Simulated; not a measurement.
## Decaying states in the gap of Sr2CuTeBrO

A new crystal, Sr2CuTeBrO: structure, gap and complex bands. It is built by putting Te for part of the O in the Sr2CuBrO2 structure of space group R-3m, with the volume rescaled by atomic radii. The parent structure comes from the Materials Project.

Method: r2SCAN DFT, plane waves, PAW files, in the first sound run; inputs show where later runs differ.

Report form: the programs' logs are mostly left out.

The structure was built from a prototype and need not be the compound's stable phase.

### Step 1. Starting point

Symmetry: R3m, No. 160, trigonal system. The conventional cell has a = 4.229 Å, b = 4.229 Å, c = 29.602 Å, α = 90.00°, β = 90.00°, γ = 120.00°. Sr has 3 Te at 2.53 Å and 3 Br at 3.41 Å nearest. Nearest to Sr lie 3 O at 2.53 Å and 3 Br at 3.41 Å. Cu has 1 O at 1.88 Å and 1 Te at 1.88 Å nearest. Br has 6 Sr at 3.41 Å nearest. Nearest to O lie 1 Cu at 1.88 Å and 3 Sr at 2.53 Å. Nearest to Te lie 1 Cu at 1.88 Å and 3 Sr at 2.53 Å. It derives from Sr2CuBrO2. Te for part of the O in the Sr2CuBrO2 structure of space group R-3m. Farther neighbours and most contacts between anions are not listed.

### Step 2. Relaxing the new crystal

The substituted atoms don't fit the parent's cell, so cell and atoms relax together. A small smearing keeps the run stable in case the gap closes on the way.

Contents of input.yaml:

```yaml
crystal:
  lattice:
    - [2.1146439383, 1.220890247, 9.867322828]
    - [-2.1146439383, 1.220890247, 9.867322828]
    - [0.0, -2.441780494, 9.867322828]
  atoms:
    - { symbol: Sr, position: [0.25283633, 0.25283633, 0.25283633] }
    - { symbol: Sr, position: [0.74716367, 0.74716367, 0.74716367] }
    - { symbol: Cu, position: [0.5, 0.5, 0.5] }
    - { symbol: Br, position: [0.0, 0.0, 0.0] }
    - { symbol: O, position: [0.43652211, 0.43652211, 0.43652211] }
    - { symbol: Te, position: [0.56347789, 0.56347789, 0.56347789] }
kpoints:
  mp_grid: { grid: [6, 6, 6] }
scf:
  occupations: { method: gaussian, width: 0.03 }
hamiltonian:
  xc: r2scan
output:
  forces: true
  stress: true
relax:
  f_tol: 0.02
  max_steps: 60
  cell: {}
```

The run is started by

```console
$ dft run input.yaml --threads 2 --pin off --max-ram 4096MiB --backend cpu --events-out ev --progress --plain --runs-dir out
```

Elapsed: 3.3 min, on 2 threads of Arm Neoverse V2, shared host; peak memory 0.94 GiB; 6.4 min of CPU time.

The steps of the relaxation:

```tsv
step	energy less that of the first step (eV)	largest force component (eV/Å)	pressure (GPa)	volume (Å³)
1	0.0000	15.8014	24.16	152.85
2	-3.9980	4.4364	11.58	163.95
3	-5.5962	3.1189	6.55	171.24
4	-6.5394	1.4679	3.05	175.60
5	-6.9121	0.6969	0.02	177.88
6	-6.9440	0.4111	0.23	176.90
7	-6.9484	0.2820	0.20	177.05
8	-6.9521	0.0422	-0.04	177.72
9	-6.9522	0.0174	0.00	177.59
10*	-6.9585	0.0183	0.02	177.59
```

Relaxation steps marked * repeat the geometry before them on a plane-wave basis chosen anew for their cell, so energy and pressure can jump there.

Forces are held to the 6 operations that the run works with; a distortion that breaks them can't arise in this run.

```tsv
conventional cell, symmetrised	before	after	change
a (Å)	4.229	4.398	+4.0 %
b (Å)	4.229	4.398	+4.0 %
c (Å)	29.602	31.812	+7.5 %
volume (Å³/atom)	25.47	29.60	+16.2 %
```

The atoms that moved most (Å, as changes of fractional coordinates times the final cell):

```tsv
atom	dx	dy	dz	length
Sr1	0.000	0.000	0.836	0.836
Cu3	0.000	0.000	-0.588	0.588
O5	0.000	0.000	-0.371	0.371
Br4	0.000	0.000	0.272	0.272
Te6	0.000	0.000	-0.223	0.223
Sr2	0.000	0.000	0.075	0.075
```

This step gave:

```yaml
free_energy: -24105.4135 eV
fermi_energy: 6.887 eV
pressure: 0.01836 GPa
```

The largest force component on a free atom ends at 0.018 eV/Å.

### Step 3. The bulk crystal and its band edges

The energy window and the wavevectors of the next steps follow from the band edges, so these are searched first, off the mesh as well.

Contents of input.yaml:

```yaml
crystal:
  lattice:
    - [2.1987958287, 1.2694753636, 10.6039580441]
    - [-2.1987958287, 1.2694753636, 10.6039580441]
    - [0.0, -2.5389507272, 10.6039580441]
  atoms:
    - { symbol: Sr, position: [0.2791055797, 0.2791055797, 0.2791055797] }
    - { symbol: Sr, position: [0.7495329875, 0.7495329875, 0.7495329875] }
    - { symbol: Cu, position: [0.4815030105, 0.4815030105, 0.4815030105] }
    - { symbol: Br, position: [0.0085540584, 0.0085540584, 0.0085540584] }
    - { symbol: O, position: [0.4248493576, 0.4248493576, 0.4248493576] }
    - { symbol: Te, position: [0.5564550064, 0.5564550064, 0.5564550064] }
kpoints:
  mp_grid: { grid: [6, 6, 6] }
  band_path: { path: [VBM, CBM], npoints: 30 }
scf:
  occupations: { method: fixed }
hamiltonian:
  xc: r2scan
output:
  eigenvalues: true
  write_potential: true
  write_density: true
  volumetric_format: npy
  elf: true
```

Elapsed: 81 s, on 2 threads; peak memory 0.9 GiB; 2.7 min of CPU time.

This step gave:

```yaml
fermi_energy: 6.145 eV
gap_on_the_k_mesh: 1.484 eV
gap_on_path: 1.484 eV, by band count; negative where bands overlap
direct_gap_on_path: 1.513 eV
edge_places_on_path: 0, 0.2963 1/A along the path
```

Electronic bands along the path, in eV, zero at the Fermi level (highest filled level under fixed occupations); v1 is the highest filled band, c1 the lowest empty one:

```tsv
point	v4	v3	v2	v1	c1	c2	c3	c4
VBM	-1.48	-1.48	0.00	0.00	2.19	2.56	3.36	3.92
halfway	-1.47	-1.47	-0.01	-0.01	1.75	2.74	3.76	3.94
CBM	-1.45	-1.45	-0.03	-0.03	1.48	2.78	3.96	3.96
```

Valence density in the ac plane of the cell as run, not the conventional one, at fractional y = 0.009, with atoms of Br within 0.2 Å of it. It is the smooth field of the valence electrons, not physical close to the nuclei.

Values in e/Å³, 13 rows by 16 columns, each cell a mean:
```
0.7 0.8 0.6 0.1 0.0 0.0 0.0 0.0 0.0 0.0 0.0 0.0 0.0 0.0 0.1 0.5
0.4 0.9 1.1 0.5 0.1 0.0 0.1 0.0 0.0 0.0 0.0 0.0 0.0 0.0 0.0 0.1
0.0 0.2 0.6 0.7 0.3 0.1 0.1 0.2 0.1 0.0 0.0 0.0 0.0 0.0 0.0 0.0
0.0 0.0 0.1 0.2 0.3 0.1 0.1 0.1 0.3 0.2 0.1 0.0 0.0 0.0 0.0 0.0
0.0 0.0 0.1 0.1 0.1 0.1 0.1 0.0 0.1 0.4 0.4 0.1 0.0 0.0 0.0 0.0
0.0 0.0 0.1 0.1 0.2 0.1 0.0 0.0 0.0 0.1 0.4 0.3 0.1 0.0 0.0 0.0
0.0 0.0 0.1 0.1 0.2 0.3 0.2 0.0 0.0 0.0 0.1 0.2 0.2 0.1 0.0 0.0
0.0 0.0 0.0 0.1 0.1 0.3 0.4 0.2 0.0 0.0 0.1 0.1 0.1 0.1 0.0 0.0
0.0 0.0 0.0 0.0 0.1 0.1 0.2 0.4 0.2 0.1 0.1 0.1 0.1 0.1 0.0 0.0
0.0 0.0 0.0 0.0 0.0 0.1 0.1 0.1 0.2 0.1 0.1 0.2 0.4 0.3 0.1 0.0
0.0 0.0 0.0 0.0 0.0 0.0 0.0 0.1 0.1 0.1 0.1 0.1 0.5 0.9 0.7 0.2
0.4 0.1 0.0 0.0 0.0 0.0 0.0 0.0 0.0 0.1 0.0 0.0 0.1 0.7 1.0 0.9
0.7 0.5 0.1 0.0 0.0 0.0 0.0 0.0 0.0 0.0 0.0 0.0 0.0 0.1 0.7 0.7
```
Columns run along a (10.9 Å), rows up along c (10.9 Å). Atoms in or near the plane, at fractional coordinates: Br at (0.01, 0.01).

Electrostatic potential energy in the ac plane of the cell as run, not the conventional one, at fractional y = 0.009, with atoms of Br within 0.2 Å of it. With pseudopotentials it is smooth inside the atoms' cores, unlike the true potential.

Ten even steps from '_' (-42 eV) to '@' (12 eV), each cell a mean:
```
______::##@@@@@@@@@@@@@@@@@@@@@@@@@@@@@@@@@@@@@@@@@@@@@@@@##::
==______::##@@@@@@@@@@@@@@@@@@@@@@@@@@@@@@@@@@@@@@@@@@@@@@@@%%
%%**::____--##@@@@@@@@%%%%%%@@@@@@@@@@@@@@@@@@@@@@@@@@@@@@@@@@
@@@@%%++::..++%%@@@@@@%%%%%%%%%%@@@@@@@@@@@@@@@@@@@@@@@@@@@@@@
@@@@@@%%##****##%%@@@@@@%%%%%%%%%%@@@@@@@@@@@@@@@@@@@@@@@@@@@@
@@@@@@@@@@%%%%%%%%@@@@@@%%%%%%####%%%%@@@@@@@@@@@@@@@@@@@@@@@@
@@@@@@@@@@@@@@%%%%@@@@@@@@%%%%########%%@@@@@@@@@@@@@@@@@@@@@@
@@@@@@@@%%%%%%@@@@@@@@@@@@@@%%%%####**##%%%%@@@@@@@@@@@@@@@@@@
@@@@@@@@@@%%%%%%%%@@@@@@@@@@@@@@%%##****##%%%%@@@@@@@@@@@@@@@@
@@@@@@@@@@%%%%%%%%%%%%@@@@@@@@@@@@%%####**####%%@@@@@@@@@@@@@@
@@@@@@@@@@@@%%%%####%%%%@@@@@@@@@@@@%%%%######%%%%@@@@@@@@@@@@
@@@@@@@@@@@@@@%%%%######%%%%@@@@@@@@@@%%%%######%%%%@@@@@@@@@@
@@@@@@@@@@@@@@@@%%########%%%%@@@@@@@@@@@@%%%%####%%%%@@@@@@@@
@@@@@@@@@@@@@@@@@@%%####**##%%%%@@@@@@@@@@@@%%%%%%%%%%%%@@@@@@
@@@@@@@@@@@@@@@@@@@@%%%%##**####%%@@@@@@@@@@@@@@%%%%%%%%@@@@@@
@@@@@@@@@@@@@@@@@@@@@@%%%%########%%@@@@@@@@@@@@@@@@%%%%%%@@@@
@@@@@@@@@@@@@@@@@@@@@@@@@@%%%%####%%%%%%@@@@@@@@@@@@@@@@@@@@@@
@@@@@@@@@@@@@@@@@@@@@@@@@@@@%%%%####%%%%%%@@%%%%%%%%@@@@@@@@@@
@@@@@@@@@@@@@@@@@@@@@@@@@@@@@@@@%%%%%%%%%%@@@@%%##**##%%@@@@@@
@@@@@@@@@@@@@@@@@@@@@@@@@@@@@@@@@@@@%%%%%%%%@@%%##++::--##%%@@
@@@@@@@@@@@@@@@@@@@@@@@@@@@@@@@@@@@@@@@@%%%%@@@@%%##::____--##
**%%@@@@@@@@@@@@@@@@@@@@@@@@@@@@@@@@@@@@@@@@@@@@@@%%**..____..
__==%%@@@@@@@@@@@@@@@@@@@@@@@@@@@@@@@@@@@@@@@@@@@@@@%%**..____
____--##@@@@@@@@@@@@@@@@@@@@@@@@@@@@@@@@@@@@@@@@@@@@@@%%**..__
```
Columns run along a (10.9 Å; values clipped at the 3rd and 97th percentile), rows up along c (10.9 Å). Atoms in or near the plane, at fractional coordinates: Br at (0.01, 0.01).

ELF in the ac plane of the cell as run, not the conventional one, at fractional y = 0.009, with atoms of Br within 0.2 Å of it. It is the smooth field of the valence electrons, not physical close to the nuclei.

Ten even steps from '0' (0.01) to '9' (0.88), each cell a mean:
```
2028972000000000000000000002698
9523897200000000000000000000158
8986799720000000000000011100014
2699999972000100000000001110000
0147999996200121000000000111000
0002589998510123310011000011000
0000025888741013442100100000000
0000000257763001355310010000000
0000000002454100135542001000000
0011101110012100002555200000000
0001111133100000000245420000000
0001222124431000000013442000000
0000133212554200000000133100000
0000023432356520001210001110000
0000002454224653001344200000000
0000001245422355300367642000000
0000000023553224420147887410000
0000000001345321231016899974100
0000000000123432111002799999630
1000000000001233210000379999985
7300000000000012211000038997799
9841000000000000111100003897337
5985200000000000000000000379611
0389620000000000000000000037971
```
Columns run along a (10.9 Å), rows up along c (10.9 Å). Atoms in or near the plane, at fractional coordinates: Br at (0.01, 0.01).

The searched edges give 1.48 eV, as on the mesh.

### Step 4. Complex bands

This step: r2SCAN DFT, plane waves, PAW files; complex bands by layer matching along the plane's normal.

The same crystal is laid in a cell whose first two vectors span the (001) plane (indices of the standard conventional cell, whose axes can be ordered otherwise than in the bulk input). At fixed energy and wavevector in the plane the solver finds all kz, real and complex. A few wavevectors are listed, (0, 0) and (0.5, 0) in units of the plane's reciprocal vectors; the slowest state needn't be among them.

Contents of input.yaml:

```yaml
crystal:
  lattice:
    - [4.397591657, 0.0, 0.0]
    - [2.198795829, 3.808426091, 0.0]
    - [2.198795829, -1.269475364, 10.603958044]
  atoms:
    - { symbol: Sr, position: [0.5582111594, 0.7208944203, 0.1626832609] }
    - { symbol: Sr, position: [0.499065975, 0.2504670125, 0.7514010375] }
    - { symbol: Cu, position: [0.963006021, 0.5184969895, 0.5554909685] }
    - { symbol: Br, position: [0.0171081168, 0.9914459416, 0.9743378248] }
    - { symbol: O, position: [0.8496987152, 0.5751506424, 0.7254519272] }
    - { symbol: Te, position: [0.1129100128, 0.4435449936, 0.3306349808] }
kpoints:
  mp_grid: { grid: [6, 6, 6] }
scf:
  occupations: { method: fixed }
hamiltonian:
  xc: r2scan
output:
  eigenvalues: true
  transmission:
    leads: [[0, 0]]
    kpoints: [[0.0, 0.0], [0.5, 0.0]]
    e_range: [-1.0, 2.48]
    de: 0.06
```

Elapsed: 61 s, on 2 threads; peak memory 0.96 GiB.

This step gave:

| Property | Result |
| --- | --- |
| level to which the leads are filled | 0.7420 eV from the Fermi level |
| decay constant at the filling level, zone centre | 0.2153 Å⁻¹ |
| decay constant at the filling level, slowest listed point | 0.2153 Å⁻¹ |

K parallel (0, 0); values up to 1.5 1/Å, a degenerate pair printed once or twice; energies at which all values exceed this have no row. Table of Im kz of the slowest decaying states by energy, zero at the highest filled level on the SCF mesh:

```tsv
energy (eV)	decay 1 (Å⁻¹)	decay 2 (Å⁻¹)	decay 3 (Å⁻¹)	decay 4 (Å⁻¹)
-1.00	0.285	0.366	0.736	1.03
-0.88	0.287	0.375	0.740	1.04
-0.70	0.289	0.377	0.744	1.05
-0.58	0.288	0.372	0.746	1.05
-0.46	0.287	0.360	0.746	1.04
-0.28	0.283	0.324	0.746	1.03
-0.16	0.275	0.279	0.744	1.02
-0.04	0.107	0.274	0.743	1.01
0.02	0.144	0.271	0.742	1.00
0.14	0.265	0.294	0.739	0.991
0.26	0.258	0.352	0.736	0.980
0.38	0.249	0.390	0.733	0.969
0.56	0.234	0.429	0.727	0.952
0.68	0.222	0.448	0.722	0.941
0.80	0.208	0.465	0.717	0.930
0.92	0.192	0.478	0.712	0.918
1.10	0.162	0.495	0.703	0.900
1.22	0.137	0.505	0.696	0.888
1.34	0.103	0.513	0.689	0.876
1.52	0.522	0.677	0.857	0.965
1.64	0.527	0.668	0.844	0.937
1.76	0.532	0.658	0.831	0.911
1.94	0.536	0.640	0.811	0.874
2.06	0.538	0.626	0.797	0.850
2.18	0.538	0.610	0.783	0.826
2.36	0.0457	0.537	0.580	0.762
2.48	0.0404	0.535	0.552	0.747
```

K parallel (0.5, 0); values up to 1.5 1/Å, a degenerate pair printed once or twice; energies at which all values exceed this have no row. The Im kz of the slowest decaying states by energy, zero at the highest filled level on the SCF mesh:

```tsv
energy (eV)	decay 1 (Å⁻¹)	decay 2 (Å⁻¹)	decay 3 (Å⁻¹)	decay 4 (Å⁻¹)
-1.00	0.458	0.466	0.760	1.13
-0.82	0.236	0.437	0.466	0.787
-0.64	0.308	0.430	0.446	0.799
-0.46	0.353	0.395	0.425	0.806
-0.28	0.160	0.387	0.421	0.809
-0.16	0.346	0.405	0.418	0.810
0.02	0.413	0.429	0.442	0.809
0.20	0.407	0.450	0.488	0.804
0.38	0.400	0.469	0.517	0.796
0.56	0.392	0.489	0.536	0.782
0.74	0.383	0.511	0.548	0.758
0.92	0.372	0.545	0.557	0.713
1.10	0.359	0.561	0.618	0.992
1.28	0.343	0.563	0.600	0.982
1.46	0.325	0.562	0.575	0.978
1.64	0.300	0.543	0.559	0.978
1.76	0.278	0.441	0.556	0.592
1.94	0.210	0.342	0.549	0.595
2.12	0.187	0.262	0.540	0.580
2.30	0.196	0.293	0.530	0.555
2.48	0.0665	0.327	0.517	0.524
```

At the listed wavevectors the last open channel is at -1.00 eV and the next at +1.52 eV on the grid, wider than the gap, since narrow bands can fall between grid energies. At +0.74 eV, the grid energy nearest the filling level (the middle of the gap on the SCF mesh), the slowest state at the listed wavevectors decays with κ = 0.215 Å⁻¹, its amplitude falling by e over 4.6 Å. Through 1 nm of this crystal that state's transmission falls by exp(−2 × 0.215 Å⁻¹ × 10 Å) = 0.013.

### Step 5. Decay over the two-dimensional zone

The listed points could miss the slowest state, so one energy near mid-gap is solved on a mesh of 12×12.

Changes to input.yaml since step 4:

```diff
@@ -20,6 +20,2 @@
   eigenvalues: true
-  transmission:
-    leads: [[0, 0]]
-    kpoints: [[0.0, 0.0], [0.5, 0.0]]
-    e_range: [-1.0, 2.48]
-    de: 0.06
+  transmission: { leads: [[0, 0]], kmesh: [12, 12], e_range: [0.74, 0.75], de: 0.05 }
```

Wall time 55 s (2 threads); peak memory 1.1 GiB.

This step gave:

* least decay constant on the mesh: 0.2153 Å⁻¹

Slowest decay constant (1/Å; 0 where a channel is open) over k1 and k2. At 0.7400 eV from the Fermi level.

Ten even steps from '0' (0.215) to '9' (0.505):
```
678876556655
789875565655
788766433466
777653212356
665631001365
555420002455
656310013656
765321235677
766433466788
755656557898
655665567887
567776567776
```
Columns: k1 (b1) from -0.5 to 0.417; rows upwards: k2 (b2) from -0.5 to 0.417.

The least value on the mesh is 0.215 Å⁻¹ at +0.74 eV. At that energy the listed points give about 0.215 Å⁻¹ by interpolation, so the mesh holds no clearly slower state.

[end of part 1 of 2]

[Logs are printed without paths, hosts, clocks, repeated set-up lines and the standing remarks that a program may print on its own settings, such as how far it seeks lower states.]

[Hosts, paths, dates, database ids (printed as entryN), source tags and the programs' standing remarks are cut or masked in the printed files.]

[New means built here by substitution; the compound itself may be known and measured.]
